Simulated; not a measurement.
# armchair silicene nanoribbon (N = 3, Cl edges): bands by functional and under strain

Aim: is the armchair silicene nanoribbon (N = 3, Cl edges) a metal or a semiconductor?

Main program and level: unnamed code; DFT PBE, plane waves, PAW; relaxation of a wire's period, in the first sound run; inputs show where later runs differ.

## 1. Starting point

The cell holds 10 atoms: 6 Si and 4 Cl. Its edges and angles: a = 14.586 Å, b = 7.450 Å, c = 6.750 Å, α = 90.0°, β = 90.0°, γ = 90.0°. Vacuum lies along a and b. The structure's axis is c.

## 2. The relaxed wire

Band widths follow the bond lengths, so the wire is relaxed first. The atoms and the third cell vector are free; the box across stays fixed as vacuum. A Fermi-Dirac smearing is set since the result may be a metal. The pressure printed is a third of the stress's trace over the whole box, vacuum included; only the stress along the axis is relaxed.

Contents of input.yaml:

```yaml
crystal:
  lattice:
    - [14.586, 0.0, 0.0]
    - [0.0, 7.45, 0.0]
    - [0.0, 0.0, 6.75]
  atoms:
    - { symbol: Si, position: [0.366422193, 0.530201342, 0.0] }
    - { symbol: Si, position: [0.633604033, 0.530201342, 0.0] }
    - { symbol: Si, position: [0.366422193, 0.469798658, 0.333333333] }
    - { symbol: Si, position: [0.633604033, 0.469798658, 0.333333333] }
    - { symbol: Cl, position: [0.239956122, 0.469798658, 0.491111111] }
    - { symbol: Cl, position: [0.760070104, 0.469798658, 0.491111111] }
    - { symbol: Si, position: [0.500013113, 0.530201342, 0.5] }
    - { symbol: Si, position: [0.500013113, 0.469798658, 0.833333333] }
    - { symbol: Cl, position: [0.239956122, 0.530201342, 0.842222222] }
    - { symbol: Cl, position: [0.760070104, 0.530201342, 0.842222222] }
kpoints:
  mp_grid: { grid: [1, 1, 12] }
scf:
  occupations: { method: fermi_dirac, width: 0.05 }
hamiltonian:
  xc: pbe
relax:
  cell: { fix: [a, b, alpha, beta, gamma] }
  max_steps: 60
```

Launch:

```sh
$ dft run input.yaml --threads 8 --pin off --max-ram 16384MiB --backend cpu --events-out ev --progress --plain --runs-dir out
```

Numbers of over 12 decimals in the logs are rounded to 6 here.

What it wrote:

```text
Engine: dft, x86_64-unknown-linux-gnu
Pseudopotentials: kind: paw
Pseudopotential: Si, paw, valence charge 4, recommended cutoff 420 eV (normal), Si.paw
Pseudopotential: Cl, paw, valence charge 7, recommended cutoff 420 eV (normal), Cl.paw
Functional definition: PBE
  parameter kappa = 0.804
  parameter beta = 0.066725
  exchange = pbe_x(kappa = kappa, mu = beta*pi^2/3)
  correlation = pbe_c(beta = beta)
Crystal: 10 atoms, lattice volume = 733.493 Å³
Basis set: ecut = 420 eV, 14383 PW (Γ), exchange–correlation on 200×100×96 points (8 copies of the dense FFT grid, shifted against one another)
Bands: 36, of which v1, the nominal top of the filled ones, is band 26 counted from 1 (25 counted from 0)
Symmetry: 4 space group operations
Space group: P2/m (ITA 10), of the structure as read, at distance tolerance 9.0e-5 Å
k-points: 7 of 12
Non-local potential: Si, projectors of the file, l = 0: 2, l = 1: 2, l = 2: 2
Non-local potential: Cl, projectors of the file, l = 0: 2, l = 1: 2, l = 2: 2
PAW form: soft (Blöchl's): semilocal exchange-correlation on the pseudo side does not see the compensation charge
PAW one-centre angular grid: Si, 110 points (default); XC on 64 Gauss nodes
PAW one-centre angular grid: Cl, 110 points (default); XC on 64 Gauss nodes
Initial density: superposition of atomic densities (neutral atoms: chi_scale 0, normalization atom), corrected by the library's trained network
Initial wavefunctions: pseudopotential atomic-orbital guess
Functional: x = pbe(κ = 0.804, μ = 0.219515), c = pbe(β = 0.066725)
SCF iter   1: F=—  HF=-8130.791214 eV  |F-HF|=—  |Δ(HF+E_count)|=         —  Δρ=2.64e-3  dr2=7.90e-2  ethr=1.77e-3  ⟨swp⟩=9.6  Hψ=1572  notcnv=0  defer=3
preconditioner: auto → Resta (q_TF=auto, 1.755 Å⁻¹)  ε∞=2.7  [insulator: Δε(μ)=0.735 eV  Ē_g=7.054 eV  σ=0.050 eV  W_gap=1.00  n_scr=62 (ndim 8)  ℏωp=9.1 eV  f_vac=0.562  D(μ)=0.01/eV (n_scr^D=0)  ε∞_Penn≈2.7  vacuum switching on, ρ_ref=3.6e-3 e/Å³]
SCF iter   2: F=—  HF=-8130.791153 eV  |F-HF|=—  |Δ(HF+E_count)|=   6.10e-5  Δρ=1.22e-3  dr2=1.24e-2  ethr=1.52e-4  ⟨swp⟩=3.7  Hψ=515  notcnv=0  defer=13
SCF iter   3: F=—  HF=-8130.793753 eV  |F-HF|=—  |Δ(HF+E_count)|=   2.60e-3  Δρ=5.31e-4  dr2=2.77e-3  ethr=2.39e-5  ⟨swp⟩=2.9  Hψ=463  notcnv=0  defer=13
SCF iter   4: F=—  HF=-8130.794560 eV  |F-HF|=—  |Δ(HF+E_count)|=   8.07e-4  Δρ=1.11e-4  dr2=1.06e-4  ethr=5.32e-6  ⟨swp⟩=2.7  Hψ=433  notcnv=0  defer=13
SCF iter   5: F=—  HF=-8130.794693 eV  |F-HF|=—  |Δ(HF+E_count)|=   1.33e-4  Δρ=2.88e-5  dr2=1.21e-5  ethr=2.04e-7  ⟨swp⟩=2.1  Hψ=368  notcnv=0  defer=13
SCF iter   6: F=—  HF=-8130.794358 eV  |F-HF|=—  |Δ(HF+E_count)|=   3.35e-4  Δρ=1.17e-5  dr2=2.30e-6  ethr=2.34e-8  ⟨swp⟩=2.0  Hψ=393  notcnv=0  defer=13
SCF iter   7: F=—  HF=-8130.794359 eV  |F-HF|=—  |Δ(HF+E_count)|=   7.75e-7  Δρ=3.09e-6  dr2=1.33e-7  ethr=4.43e-9  ⟨swp⟩=2.0  Hψ=363  notcnv=0  defer=13
SCF iter   8: F=-8130.794359 eV  HF=-8130.794359 eV  |F-HF|=8.80e-9  |Δ(HF+E_count)|=   1.06e-7  Δρ=8.71e-7  dr2=5.69e-9  ethr=1.92e-10  ⟨swp⟩=4.0  Hψ=806  notcnv=0
SCF 1 converged in 8 iterations: F = -8130.794359 eV  dr2 = 5.69e-9
  greatest PAW one-centre occupation: 0.916 electrons in one spin orbital (limit 2), on the Cl atom at site 9 (counted from 0), in its partial waves of l = 0
relax step   1: F+E_penalty+E_count = -8130.79435901 eV  Δ(F+E_penalty+E_count) = +0.000e0 eV  max|allowed force component| = 4.152e0 eV/Å  Δτ_max = 0.0000 Å  P = +0.341 GPa  Ω = 733.493 Å³  fix = [a, b, alpha, beta, gamma]  reactions: a -2.548, b +0.441 GPa; alpha -0.867 GPa/rad  (8 SCF iters, dr2 threshold 1.00e-7 eV, accepted)
Crystal: 10 atoms, lattice volume = 746.024 Å³
Basis set: ecut = 420 eV, 14587 PW (Γ), exchange–correlation on 200×100×96 points (8 copies of the dense FFT grid, shifted against one another)
Initial density: handed on by an earlier stage of this run
Initial wavefunctions: those handed on with the density
iter 1 solved again at ethr=5.17e-4 eV; its pass at ethr=3.10e-3 eV (dr2=2.69e-1 eV) is discarded
SCF iter   1: F=—  HF=-8133.009517 eV  |F-HF|=—  |Δ(HF+E_count)|=         —  Δρ=7.16e-3  dr2=2.76e-1  ethr=5.17e-4  ⟨swp⟩=2.0  Hψ=1692  notcnv=0
preconditioner: auto → Resta (q_TF=auto, 1.750 Å⁻¹)  ε∞=2.5  [insulator: Δε(μ)=0.676 eV  Ē_g=7.246 eV  σ=0.050 eV  W_gap=1.00  n_scr=62 (ndim 8)  ℏωp=9.0 eV  f_vac=0.561  D(μ)=0.01/eV (n_scr^D=0)  ε∞_Penn≈2.5  vacuum switching on, ρ_ref=3.8e-3 e/Å³]
SCF iter   2: F=—  HF=-8132.971237 eV  |F-HF|=—  |Δ(HF+E_count)|=   3.83e-2  Δρ=3.24e-3  dr2=4.63e-2  ethr=5.17e-4  ⟨swp⟩=3.0  Hψ=432  notcnv=0
SCF iter   3: F=—  HF=-8132.970945 eV  |F-HF|=—  |Δ(HF+E_count)|=   2.92e-4  Δρ=1.31e-3  dr2=1.07e-2  ethr=8.91e-5  ⟨swp⟩=3.3  Hψ=459  notcnv=0
SCF iter   4: F=—  HF=-8132.970544 eV  |F-HF|=—  |Δ(HF+E_count)|=   4.01e-4  Δρ=1.68e-4  dr2=3.18e-4  ethr=2.06e-5  ⟨swp⟩=2.6  Hψ=439  notcnv=0
SCF iter   5: F=—  HF=-8132.970277 eV  |F-HF|=—  |Δ(HF+E_count)|=   2.68e-4  Δρ=6.74e-5  dr2=6.36e-5  ethr=6.12e-7  ⟨swp⟩=2.4  Hψ=390  notcnv=0
SCF iter   6: F=—  HF=-8132.970285 eV  |F-HF|=—  |Δ(HF+E_count)|=   8.14e-6  Δρ=2.83e-5  dr2=6.54e-6  ethr=1.22e-7  ⟨swp⟩=2.1  Hψ=315  notcnv=0
SCF iter   7: F=-8132.970289 eV  HF=-8132.970289 eV  |F-HF|=1.47e-7  |Δ(HF+E_count)|=   3.95e-6  Δρ=4.96e-6  dr2=2.63e-7  ethr=1.92e-9  ⟨swp⟩=5.0  Hψ=966  notcnv=0
SCF 2 converged in 7 iterations: F = -8132.970289 eV  dr2 = 2.63e-7
  greatest PAW one-centre occupation: 0.912 electrons in one spin orbital (limit 2), on the Cl atom at site 9 (counted from 0), in its partial waves of l = 0
relax step   2: F+E_penalty+E_count = -8132.97028904 eV  Δ(F+E_penalty+E_count) = -2.176e0 eV  max|allowed force component| = 1.296e0 eV/Å  Δτ_max = 0.1942 Å  P = +0.233 GPa  Ω = 746.024 Å³  energy of the carried Pulay correction = -2.962e-4 eV  fix = [a, b, alpha, beta, gamma]  reactions: a -0.823, b +0.360 GPa; alpha -0.203 GPa/rad  (7 SCF iters, dr2 threshold 1.00e-6 eV, accepted)
Crystal: 10 atoms, lattice volume = 749.491 Å³
Basis set: ecut = 420 eV, 14675 PW (Γ), exchange–correlation on 200×100×96 points (8 copies of the dense FFT grid, shifted against one another)
iter 1 solved again at ethr=1.47e-4 eV; its pass at ethr=3.10e-3 eV (dr2=7.62e-2 eV) is discarded
SCF iter   1: F=—  HF=-8133.400374 eV  |F-HF|=—  |Δ(HF+E_count)|=         —  Δρ=3.79e-3  dr2=8.01e-2  ethr=1.47e-4  ⟨swp⟩=3.1  Hψ=1472  notcnv=0
preconditioner: auto → Resta (q_TF=auto, 1.749 Å⁻¹)  ε∞=2.5  [insulator: Δε(μ)=0.677 eV  Ē_g=7.297 eV  σ=0.050 eV  W_gap=1.00  n_scr=62 (ndim 8)  ℏωp=9.0 eV  f_vac=0.561  D(μ)=0.01/eV (n_scr^D=0)  ε∞_Penn≈2.5  vacuum switching on, ρ_ref=3.9e-3 e/Å³]
SCF iter   2: F=—  HF=-8133.388201 eV  |F-HF|=—  |Δ(HF+E_count)|=   1.22e-2  Δρ=1.73e-3  dr2=1.42e-2  ethr=1.47e-4  ⟨swp⟩=2.4  Hψ=395  notcnv=0
SCF iter   3: F=—  HF=-8133.387359 eV  |F-HF|=—  |Δ(HF+E_count)|=   8.42e-4  Δρ=6.91e-4  dr2=3.62e-3  ethr=2.72e-5  ⟨swp⟩=2.1  Hψ=400  notcnv=0
SCF iter   4: F=—  HF=-8133.386987 eV  |F-HF|=—  |Δ(HF+E_count)|=   3.72e-4  Δρ=8.97e-5  dr2=7.96e-5  ethr=6.97e-6  ⟨swp⟩=2.1  Hψ=384  notcnv=0
SCF iter   5: F=—  HF=-8133.386670 eV  |F-HF|=—  |Δ(HF+E_count)|=   3.17e-4  Δρ=3.75e-5  dr2=1.93e-5  ethr=1.53e-7  ⟨swp⟩=2.1  Hψ=412  notcnv=0
SCF iter   6: F=—  HF=-8133.386671 eV  |F-HF|=—  |Δ(HF+E_count)|=   1.61e-6  Δρ=1.35e-5  dr2=2.29e-6  ethr=3.72e-8  ⟨swp⟩=3.0  Hψ=424  notcnv=0
SCF iter   7: F=-8133.386672 eV  HF=-8133.386672 eV  |F-HF|=7.07e-9  |Δ(HF+E_count)|=   5.75e-7  Δρ=2.44e-6  dr2=9.43e-8  ethr=1.92e-9  ⟨swp⟩=4.3  Hψ=820  notcnv=0
SCF 3 converged in 7 iterations: F = -8133.386672 eV  dr2 = 9.43e-8
relax step   3: F+E_penalty+E_count = -8133.38667198 eV  Δ(F+E_penalty+E_count) = -4.164e-1 eV  max|allowed force component| = 5.732e-1 eV/Å  Δτ_max = 0.0966 Å  P = +0.413 GPa  Ω = 749.491 Å³  energy of the carried Pulay correction = -3.773e-4 eV  fix = [a, b, alpha, beta, gamma]  reactions: a +0.082, b +0.320 GPa; alpha -0.061 GPa/rad  (7 SCF iters, dr2 threshold 1.00e-6 eV, accepted)
[...]
relax step   4: F+E_penalty+E_count = -8133.62328415 eV  Δ(F+E_penalty+E_count) = -2.366e-1 eV  max|allowed force component| = 1.188e-1 eV/Å  Δτ_max = 0.2000 Å  P = +0.056 GPa  Ω = 758.403 Å³  energy of the carried Pulay correction = -5.840e-4 eV  fix = [a, b, alpha, beta, gamma]  reactions: a -0.104, b +0.257 GPa; alpha -0.063 GPa/rad  (7 SCF iters, dr2 threshold 1.00e-6 eV, accepted)
[...]
relax step   5: F+E_penalty+E_count = -8133.48494094 eV  Δ(F+E_penalty+E_count) = +1.383e-1 eV  max|allowed force component| = 3.417e-1 eV/Å  Δτ_max = 0.1322 Å  P = +0.557 GPa  Ω = 757.906 Å³  energy of the carried Pulay correction = -5.725e-4 eV  fix = [a, b, alpha, beta, gamma]  (7 SCF iters, dr2 threshold 8.83e-7 eV, rejected (line search))
[...]
relax step   6: F+E_penalty+E_count = -8133.63198423 eV  Δ(F+E_penalty+E_count) = -8.700e-3 eV  max|allowed force component| = 2.921e-2 eV/Å  Δτ_max = 0.0316 Å  P = +0.076 GPa  Ω = 760.612 Å³  energy of the carried Pulay correction = -6.349e-4 eV  fix = [a, b, alpha, beta, gamma]  reactions: a -0.020, b +0.232 GPa; alpha +0.001 GPa/rad  (10 SCF iters, accepted)
[...]
relax step   7: F+E_penalty+E_count = -8133.63227111 eV  Δ(F+E_penalty+E_count) = -2.869e-4 eV  max|allowed force component| = 4.684e-3 eV/Å  Δτ_max = 0.0103 Å  P = +0.079 GPa  Ω = 761.167 Å³  energy of the carried Pulay correction = -6.476e-4 eV  fix = [a, b, alpha, beta, gamma]  reactions: a -0.003, b +0.234 GPa; alpha -0.002 GPa/rad  (6 SCF iters, dr2 threshold 5.33e-8 eV, accepted)
Initial wavefunctions: pseudopotential atomic-orbital guess (no wavefunctions were taken with the density)
iter 1 solved again at ethr=1.42e-6 eV; its pass at ethr=3.10e-3 eV (dr2=7.39e-4 eV) is discarded
SCF iter   1: F=—  HF=-8133.633512 eV  |F-HF|=—  |Δ(HF+E_count)|=         —  Δρ=1.96e-5  dr2=2.55e-7  ethr=1.42e-6  ⟨swp⟩=3.6  Hψ=2315  notcnv=0
eigensolver tolerance schedule: the retry pair's looser diagonalisation over-reported the residual by 2900.69 of it (diagonalisation noise at an unbounded share of the residual, at the tolerance the schedule requests for it); recorded, not acted on — ethr = c·dr2/N_el stays at c = 1.0e-1
preconditioner: auto → Resta (q_TF=auto, 1.744 Å⁻¹)  ε∞=2.5  [insulator: Δε(μ)=0.693 eV  Ē_g=7.224 eV  σ=0.050 eV  W_gap=1.00  n_scr=62 (ndim 8)  ℏωp=8.9 eV  f_vac=0.560  D(μ)=0.02/eV (n_scr^D=0)  ε∞_Penn≈2.5  vacuum switching on, ρ_ref=3.8e-3 e/Å³]
SCF iter   2: F=—  HF=-8133.633409 eV  |F-HF|=—  |Δ(HF+E_count)|=   1.03e-4  Δρ=1.02e-5  dr2=7.27e-8  ethr=4.90e-10  ⟨swp⟩=3.0  Hψ=618  notcnv=0
SCF iter   3: F=—  HF=-8133.633425 eV  |F-HF|=—  |Δ(HF+E_count)|=   1.60e-5  Δρ=1.19e-6  dr2=1.43e-8  ethr=1.40e-10  ⟨swp⟩=2.7  Hψ=507  notcnv=0
SCF iter   4: F=—  HF=-8133.633425 eV  |F-HF|=—  |Δ(HF+E_count)|=   1.18e-7  Δρ=3.68e-7  dr2=8.08e-10  ethr=2.75e-11  ⟨swp⟩=2.0  Hψ=374  notcnv=0
SCF iter   5: F=—  HF=-8133.633425 eV  |F-HF|=—  |Δ(HF+E_count)|=  7.15e-10  Δρ=2.03e-7  dr2=1.79e-10  ethr=1.55e-12  ⟨swp⟩=2.0  Hψ=382  notcnv=0
SCF iter   6: F=-8133.633425 eV  HF=-8133.633425 eV  |F-HF|=1.26e-10  |Δ(HF+E_count)|=   2.07e-9  Δρ=4.93e-8  dr2=1.67e-11  ethr=1.00e-12  ⟨swp⟩=5.0  Hψ=887  notcnv=0
SCF 8 converged in 6 iterations: F = -8133.633425 eV  dr2 = 1.67e-11
relax step   8: F+E_penalty+E_count = -8133.63342516 eV  Δ(F+E_penalty+E_count) = -1.154e-3 eV  max|allowed force component| = 4.993e-3 eV/Å  Δτ_max = 0.0000 Å  P = +0.082 GPa  Ω = 761.167 Å³  fix = [a, b, alpha, beta, gamma]  reactions: a -0.002, b +0.235 GPa; alpha -0.002 GPa/rad  stress off target by 1.36e-2 GPa on what of the cell is left free  SCF on the basis re-selected at this cell (its energy is not comparable with the rows above)  (6 SCF iters)
basis re-selected at this cell: Δ(F+E_penalty+E_count) = -1.154e-3 eV, ΔP = +0.003 GPa vs the last step (what re-selecting the basis moved, of the pressure what is left beyond the Pulay correction that the steps carried, after the strain that the cell walked since its last selection, with what the two solves' SCF thresholds leave and, on support functions, any second-order correction that the steps lacked; it is no m [...]
SCF converged after 6 iterations
Free energy (F): -8133.633425 eV
Harris-Foulkes:  -8133.633425 eV  (|F-HF|=1.26e-10)
Internal energy: -8133.632987 eV  (E = F + TS)
E sigma→0 (E₀):  -8133.633206 eV
Entropy (-TS):   -0.000438 eV (-0.044 meV/atom)
Fermi energy:    -2.079398 eV
--- Per-component energies (eV) ---
  E_band       = -434.540933
  E_kinetic    = 876.254998
  E_local      = -4222.225166  (includes V_loc(G=0)·N_el)
  E_nonlocal   = 269.858900
  E_hartree    = 1700.004874
  E_xc         = -752.187807
  E_vxc        = -757.931126  (∫ρ·V_xc dr)
  E_paw        = -5711.997825  (= ΣΔE_a)
  E_vpaw       = -0.508739  (= ΣTr[D̂ρ^β])
  E_aug_tail   = 0.000401  (compensation charges beyond the density's cutoff)
  E_ewald      = -293.341361
  E_smearing   = -0.000438  (= −TS)
  E_closure    = 0.000000  (closes the sum)
  Σ components = -8133.633425   (vs F -8133.633425, Δ=0.00e0)
--- Forces (eV/Å), atoms counted from 1 ---
  atom   1  Si     0.00107375     0.00004838    -0.00047103
  atom   2  Si    -0.00107375     0.00004838    -0.00047103
  atom   3  Si     0.00107375    -0.00004838     0.00047103
  atom   4  Si    -0.00107375    -0.00004838     0.00047103
  atom   5  Cl     0.00129776     0.00118344    -0.00143899
  atom   6  Cl    -0.00129776     0.00118344    -0.00143899
  atom   7  Si     0.00000000    -0.00364422     0.00499305
  atom   8  Si     0.00000000     0.00364422    -0.00499305
  atom   9  Cl     0.00129776    -0.00118344     0.00143899
  atom  10  Cl    -0.00129776    -0.00118344     0.00143899
  max |Σ_I F_I| component: 2.17e-19 eV/Å
--- Stress (GPa, compression-positive) ---
       -0.002036       0.000000      -0.000000
        0.000000       0.234604       0.001784
       -0.000000       0.001784       0.013559
  P = ⅓ Tr σ = 0.0820 GPa (0.820 kbar)
--- Relaxed structure (7 steps of the walk, 6 accepted, 1 SCFs on fresh bases) ---
  F+E_penalty+E_count = -8133.63342516 eV   max|allowed force component| = 4.993e-3 eV/Å   (the final SCF, on the basis selected at the relaxed cell)
  cell:  # Å, volume = 761.1671 Å³
    - [14.586, 0.0, 0.0]
    - [0.0, 7.45, 0]
    - [0.0, 0, 7.004668]
  atoms:
    - { symbol: Si, position: [0.380263, 0.555964, 0.014691] }
    - { symbol: Si, position: [0.619764, 0.555964, 0.014691] }
    - { symbol: Si, position: [0.380263, 0.444036, 0.318642] }
    - { symbol: Si, position: [0.619764, 0.444036, 0.318642] }
    - { symbol: Cl, position: [0.248877, 0.449415, 0.428838] }
    - { symbol: Cl, position: [0.751149, 0.449415, 0.428838] }
    - { symbol: Si, position: [0.500013113, 0.542235, 0.505000] }
    - { symbol: Si, position: [0.500013113, 0.457765, 0.828334] }
    - { symbol: Cl, position: [0.248877, 0.550585, 0.904495] }
    - { symbol: Cl, position: [0.751149, 0.550585, 0.904495] }
```

Run time: 9.9 s. Hardware: 8 threads of Intel Xeon 6975P-C (Granite Rapids), shared host; peak memory 1.5 GiB.

The steps of the relaxation:

| step | energy less that of the first step (eV) | largest force component (eV/Å) | pressure (GPa) | volume (Å³) |
| --- | --- | --- | --- | --- |
| 1 | 0.0000 | 4.1518 | 0.34 | 733.49 |
| 2 | -2.1759 | 1.2958 | 0.23 | 746.02 |
| 3 | -2.5923 | 0.5732 | 0.41 | 749.49 |
| 4 | -2.8289 | 0.1188 | 0.06 | 758.40 |
| 5 | -2.6906 | 0.3417 | 0.56 | 757.91 |
| 6 | -2.8376 | 0.0292 | 0.08 | 760.61 |
| 7 | -2.8379 | 0.0047 | 0.08 | 761.17 |
| 8* | -2.8391 | 0.0050 | 0.08 | 761.17 |

Relaxation steps marked * repeat the geometry before them on a plane-wave basis chosen anew for their cell, so energy and pressure can jump there. Relaxation step 5 was tried and not accepted.

Forces are held to the 4 operations that the run works with; a distortion that breaks them can't arise in this run.

```
cell as run  before  after  change
      c (Å)   6.750  7.005  +3.8 %
```

The atoms that moved most (Å, along periodic axes as changes of fractional coordinates times the final cell, across vacuum about the mean position):

```
atom      dx      dy      dz  length
 Cl5   0.130  -0.152  -0.436   0.480
 Cl6  -0.130  -0.152  -0.436   0.480
 Cl9   0.130   0.152   0.436   0.480
Cl10  -0.130   0.152   0.436   0.480
 Si2  -0.202   0.192   0.103   0.297
 Si4  -0.202  -0.192  -0.103   0.297
 Si3   0.202  -0.192  -0.103   0.297
 Si1   0.202   0.192   0.103   0.297
```

The relaxed structure:

```cif
data_structure
_symmetry_space_group_name_H-M 'P 1'
_symmetry_Int_Tables_number 1
_cell_length_a 14.5860
_cell_length_b 7.4500
_cell_length_c 7.0047
_cell_angle_alpha 90.000
_cell_angle_beta 90.000
_cell_angle_gamma 90.000
_cell_volume 761.17
loop_
_atom_site_label
_atom_site_type_symbol
_atom_site_fract_x
_atom_site_fract_y
_atom_site_fract_z
_atom_site_occupancy
Si1 Si 0.38026 0.55596 0.01469 1
Si2 Si 0.61976 0.55596 0.01469 1
Si3 Si 0.38026 0.44404 0.31864 1
Si4 Si 0.61976 0.44404 0.31864 1
Cl5 Cl 0.24888 0.44941 0.42884 1
Cl6 Cl 0.75115 0.44941 0.42884 1
Si7 Si 0.50001 0.54223 0.50500 1
Si8 Si 0.50001 0.45777 0.82833 1
Cl9 Cl 0.24888 0.55059 0.90449 1
Cl10 Cl 0.75115 0.55059 0.90449 1
```

This step gave:

| Quantity | Value |
| --- | --- |
| energy at zero smearing | -8133.6332 eV |
| cell length along the wire | 7.005 Å |

The cell's length comes to 7.005 Å with spin left out.

(Part 1 of 3 ends here.)

[Logs are printed without paths, hosts, clocks, repeated set-up lines and the standing remarks that a program may print on its own settings, such as how far it seeks lower states.]

[Hosts, paths, dates, database ids (printed as entryN), source tags and the programs' standing remarks are cut or masked in the printed files.]
